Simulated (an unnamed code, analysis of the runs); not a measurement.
# Scatterers in a linear Na chain, part 5 of 5

Aim: how strongly do single defects scatter electrons in this chain?

unnamed code; DFT PBE, plane waves, PAW; relaxation of a chain's period (the session's first sound run).

So far, conductance of the junction (G₀): step 5 (transmission, 14 atoms, spin none, defect HH set into the chain) 0.172; step 8 (transmission, 12 atoms, spin collinear, defect one Na replaced by Hf) 0.615; step 11 (transmission between the leads, 16 atoms, spin none, defect CCCC set into the …) 1.9e-4.

### Step 12. Landauer integrals, 16 atoms

This step: Landauer integrals over the computed T(E), interpolated linearly between its energies (analysis of the runs above).

This step gave:

```
conductance at 300 K, interpolated from T(E) : 1.85e-4 G₀
thermopower at 300 K                         : 3.600 μV/K
Lorenz number over L0                        : 0.9723
```

T(E) held rigid; rough near sharp steps of T(E). Conductance at 300 K against shift of the leads' level:

shift of the leads' level (eV), log10 conductance at 300 K (G₀) and a bar from the least value:
```
    -0.90       -5.3 
    -0.85       -4.7 ###########
    -0.75       -4.2 #####################
    -0.70       -4.1 #######################
    -0.60       -4.0 ########################
    -0.55       -4.0 ########################
    -0.50       -4.0 ########################
    -0.40       -4.0 #########################
    -0.35       -3.9 #########################
    -0.30       -3.9 ##########################
    -0.20       -3.8 ############################
    -0.15       -3.8 #############################
    -0.05       -3.7 #############################
     0.00       -3.7 #############################
     0.05       -3.7 #############################
     0.15       -3.8 ############################
     0.20       -3.8 ############################
     0.25       -3.8 ############################
     0.35       -3.8 ############################
     0.40       -3.8 ############################
     0.50       -3.8 #############################
     0.55       -3.7 #############################
     0.60       -3.7 #############################
     0.70       -3.7 ##############################
     0.75       -3.7 ##############################
     0.80       -3.7 ##############################
     0.90       -3.7 ##############################
     0.95       -3.7 ##############################
     1.05       -3.7 ##############################
     1.10       -3.7 ##############################
     1.15       -3.7 #############################
     1.25       -3.7 #############################
     1.30       -3.7 #############################
     1.35       -3.7 #############################
     1.45       -3.7 #############################
     1.50       -3.8 ############################
     1.60       -3.8 ############################
     1.65       -3.8 ###########################
```

T(E) held rigid; rough near sharp steps of T(E). Thermopower at 300 K against shift of the leads' level:

shift of the leads' level (eV), thermopower at 300 K (μV/K) and a bar from the least value:
```
    -0.95       -419 
    -0.90       -266 ###########
    -0.80        -75 ########################
    -0.75        -38 ###########################
    -0.65        -10 #############################
    -0.60         -4 #############################
    -0.55         -1 #############################
    -0.45         -6 #############################
    -0.40        -11 #############################
    -0.30        -17 ############################
    -0.25        -16 ############################
    -0.20        -14 ############################
    -0.10         -5 #############################
    -0.05          0 #############################
     0.05          6 ##############################
     0.10          6 ##############################
     0.15          5 ##############################
     0.25          1 ##############################
     0.30         -1 #############################
     0.40         -5 #############################
     0.45         -6 #############################
     0.55         -6 #############################
     0.60         -5 #############################
     0.65         -4 #############################
     0.75         -2 #############################
     0.80          0 #############################
     0.90          1 ##############################
     0.95          2 ##############################
     1.00          2 ##############################
     1.10          2 ##############################
     1.15          2 ##############################
     1.25          2 ##############################
     1.30          2 ##############################
     1.35          2 ##############################
     1.45          4 ##############################
     1.50          5 ##############################
     1.60          7 ##############################
     1.65          8 ##############################
```

The two levels move by half the bias each and T(E) is held rigid. Table of current from the zero-bias T(E) by bias:

```csv
bias (V),current from the zero-bias T(E) (μA)
0.000,0
0.100,0.00143
0.200,0.00283
0.300,0.00418
0.400,0.00546
0.500,0.00667
0.600,0.00781
0.700,0.00889
0.800,0.00994
0.900,0.0110
1.000,0.0120
1.100,0.0131
1.200,0.0142
1.300,0.0154
1.400,0.0165
1.500,0.0176
1.600,0.0186
1.700,0.0196
1.800,0.0204
1.900,0.0212
2.000,0.0220
```

The thermopower is 3.60 μV/K. The Lorenz ratio is 0.97, where the Wiedemann-Franz law gives 1. Moving the level by up to 0.1 eV either way gives -4.7 to 6.3 μV/K.

### Step 13. A repeat with changed settings: output.transmission.temperature = 600.0

This step: DFT PBE, plane waves, PAW; transmission of a junction in a chain; changed: output.transmission.temperature = 600.0 (unnamed code).

System of this step: linear Na chain, HH set into the chain. The cell holds 14 atoms: 12 Na and 2 H. Its edges and angles: a = 7.500 Å, b = 7.500 Å, c = 41.941 Å, α = 90.0°, β = 90.0°, γ = 90.0°. Regions: held atoms, 7 atoms (7 Na); free atoms, 7 atoms (5 Na and 2 H). Vacuum lies along a and b. The structure's axis is c.

The atoms of the transmission run (HH set into the chain) are kept and the input is varied, to see whether the result depends on it. The ELF is not written this time.

File input.yaml:

```yaml
crystal:
  lattice:
    - [7.5, 0.0, 0.0]
    - [0.0, 7.5, 0.0]
    - [0.0, 0.0, 41.9407586644]
  atoms:
    - { symbol: Na, position: [0.5, 0.5, 0.0] }
    - { symbol: Na, position: [0.5, 0.5, 0.08034221] }
    - { symbol: Na, position: [0.5, 0.5, 0.160684419] }
    - { symbol: Na, position: [0.5, 0.5, 0.241026629] }
    - { symbol: Na, position: [0.5, 0.5, 0.3159886011] }
    - { symbol: Na, position: [0.5, 0.5, 0.394146011] }
    - { symbol: Na, position: [0.5, 0.5, 0.4677600171] }
    - { symbol: Na, position: [0.5, 0.5, 0.6072068216] }
    - { symbol: Na, position: [0.5, 0.5, 0.6809267067] }
    - { symbol: Na, position: [0.5, 0.5, 0.758973371] }
    - { symbol: Na, position: [0.5, 0.5, 0.839315581] }
    - { symbol: Na, position: [0.5, 0.5, 0.91965779] }
    - { symbol: H, position: [0.5, 0.5, 0.528178281] }
    - { symbol: H, position: [0.5, 0.5, 0.5463849559] }
kpoints:
  mp_grid: { grid: [1, 1, 3] }
scf:
  occupations: { method: fermi_dirac, width: 0.05 }
hamiltonian:
  xc: pbe
output:
  transmission:
    e_range: [-2, 2]
    de: 0.035
    kmesh: [1, 1]
    reduced_basis: true
    leads: [[11, 0]]
    temperature: 600.0
  dos: { projected: true, e_range: [-4, 3] }
  write_potential: true
  write_density: true
  volumetric_format: npy
```

On the command line:

```bash
> dft run input.yaml --threads 4 --pin off --max-ram 8192MiB --backend cpu --events-out ev --progress --plain --runs-dir out
```

Numbers of over 12 decimals in the logs are rounded to 6 here.

The program printed:

```text
[...]
Crystal: 14 atoms, lattice volume = 2359.168 Å³
Basis set: ecut = 420 eV, 46181 PW (Γ)
Bands: 69, of which v1, the nominal top of the filled ones, is band 55 counted from 1 (54 counted from 0)
Symmetry: 8 space group operations
[...]
k-points: 2 of 3 (time reversal used)
[...]
SCF iter   1: F=—  HF=-17862.902969 eV  |F-HF|=—  |Δ(HF+E_count)|=         —  Δρ=1.63e-3  dr2=2.09e0  ethr=1.77e-3  ⟨swp⟩=14.0  Hψ=857  notcnv=0  defer=2
[...]
SCF iter   9: F=-17862.729766 eV  HF=-17862.729766 eV  |F-HF|=5.74e-9  |Δ(HF+E_count)|=   4.52e-8  Δρ=2.34e-7  dr2=1.23e-8  ethr=9.09e-11  ⟨swp⟩=2.0  Hψ=232  notcnv=0
SCF 1 converged in 9 iterations: F = -17862.729766 eV  dr2 = 1.23e-8
[...]
transmission: 53 of 318 steps passed
transmission: 106 of 318 steps passed
[...]
transmission: 318 of 318 steps passed
[...]
SCF converged after 9 iterations
Free energy (F): -17862.729766 eV
[...]
Internal energy: -17862.678709 eV  (E = F + TS)
E sigma→0 (E₀):  -17862.704238 eV
Entropy (-TS):   -0.051057 eV (-3.647 meV/atom)
Fermi energy:    -2.165167 eV
[...]
--- Band table (eV) ---
  k-point 0: bands = [... 51 lower, -2.8627, -2.7407, -2.5105, -2.3290, -1.9935, -1.7459, -1.2899, -1.0216, ... 10 higher]
  k-point 1: bands = [... 51 lower, -2.8793, -2.7151, -2.5473, -2.2815, -2.0509, -1.6798, -1.3716, -0.9273, ... 10 higher]
--- Transmission ---
  basis      : 497 plane waves across, 53 finite elements along
  points     : 1, standing for a mesh of 1 x 1
[...]
filled         : 2.4 meV over the level at which it is neutral
    channels       : 1.000000e0 a spin
[...]
junction   : crystal 0 to crystal 0, 1.68 to 40.26 Å
    transmission   : 1.738029e-1 a spin
[...]
conductance    : 2.3043e13 S/m² at 600 K (2.3043e13 on every other energy)
[...]
resistance     : 3.6136e-2 Ω µm² beyond half of each lead's own
```

It took 17 s on 4 threads of Intel Xeon 6975P-C (Granite Rapids), shared host; peak memory 1.9 GiB.

Numbers from this step:

```yaml
energy_at_zero_smearing: -17862.7042 eV
transmission_at_the_energy_nearest_the_fermi_level_one_spin: 0.1738
step_of_the_lead_s_hamiltonian: 5 meV
conductance_of_the_junction: 0.1673 G₀
```

Transmission, one spin against energy, zero at the Fermi level:

```csv
energy (eV),"transmission, one spin"
-2.000,0
-1.895,0
-1.790,0
-1.685,0
-1.615,0
-1.510,0
-1.405,0
-1.300,0
-1.195,0
-1.090,0
-0.985,0
-0.915,0
-0.810,0.0808
-0.705,0.0657
-0.600,0.0956
-0.495,0.117
-0.390,0.117
-0.285,0.125
-0.215,0.139
-0.110,0.164
-0.005,0.174
0.100,0.164
0.205,0.150
0.310,0.143
0.415,0.147
0.485,0.155
0.590,0.171
0.695,0.188
0.800,0.201
0.905,0.208
1.010,0.214
1.115,0.222
1.185,0.229
1.290,0.245
1.395,0.263
1.500,0.279
1.605,0.290
1.710,0.294
1.815,0.292
1.885,0.291
```

The open channels of the lead, one spin by energy, zero at the Fermi level:

energy (eV), open channels of the lead, one spin and a bar:
```
   -0.985       0.00 
   -0.810       1.00 ##############################
   -0.600       1.00 ##############################
   -0.390       1.00 ##############################
   -0.215       1.00 ##############################
   -0.005       1.00 ##############################
    0.205       1.00 ##############################
    0.415       1.00 ##############################
    0.590       1.00 ##############################
    0.800       1.00 ##############################
    1.010       1.00 ##############################
    1.185       1.00 ##############################
    1.395       1.00 ##############################
    1.605       1.00 ##############################
    1.815       1.00 ##############################
```

It took 17 s against 17 s for the run it varies, and the conductance is 0.167 G₀ against 0.172 G₀.

The two runs compared:

```csv
quantity,this run,the run it varies,difference
conductance of the junction (G₀),0.16729,0.17177,-0.00448
```

### Step 14. What came out

* conductance of the perfect wire: 1.000 G₀
* conductance, HH set into the chain: 0.172 G₀
* thermopower, HH set into the chain: 0.409 μV/K
* conductance, one Na replaced by Hf: 0.615 G₀
* thermopower, one Na replaced by Hf: -0.648 μV/K
* spin polarisation of T at the Fermi level, one Na replaced by Hf: 27.3 %
* conductance, CCCC set into the chain: 1.9e-4 G₀
* thermopower, CCCC set into the chain: 3.60 μV/K

The lowest conductance comes with CCCC set into the chain (1.9e-4 G₀) and the highest with one Na replaced by Hf (0.615 G₀). With HH set into the chain, 17 % of the conductance of that run's own lead (1.000 G₀) is left, so it blocks most of the current. With one Na replaced by Hf, 62 % of the conductance of that run's own lead (1.000 G₀) is left. With CCCC set into the chain, 0 % of the conductance of that run's own lead (1.000 G₀) is left, so it blocks most of the current. Transport is coherent and elastic here: the atoms are frozen, so scattering by vibrations plays no part. Spin-orbit coupling is left out, which matters for the bands of heavy atoms. No search over magnetic orders was made; another may lie lower. In 1 run the program finds the step of the lead's Hamiltonian too large, so longer leads may change the transmission. The lead's cell of one atom keeps the chain straight and evenly spaced; a zigzag or dimerised form may lie lower.

[Logs are printed without paths, hosts, clocks, repeated set-up lines and the standing remarks that a program may print on its own settings, such as how far it seeks lower states.]

[Hosts, paths, dates, database ids (printed as entryN), source tags and the programs' standing remarks are cut or masked in the printed files.]
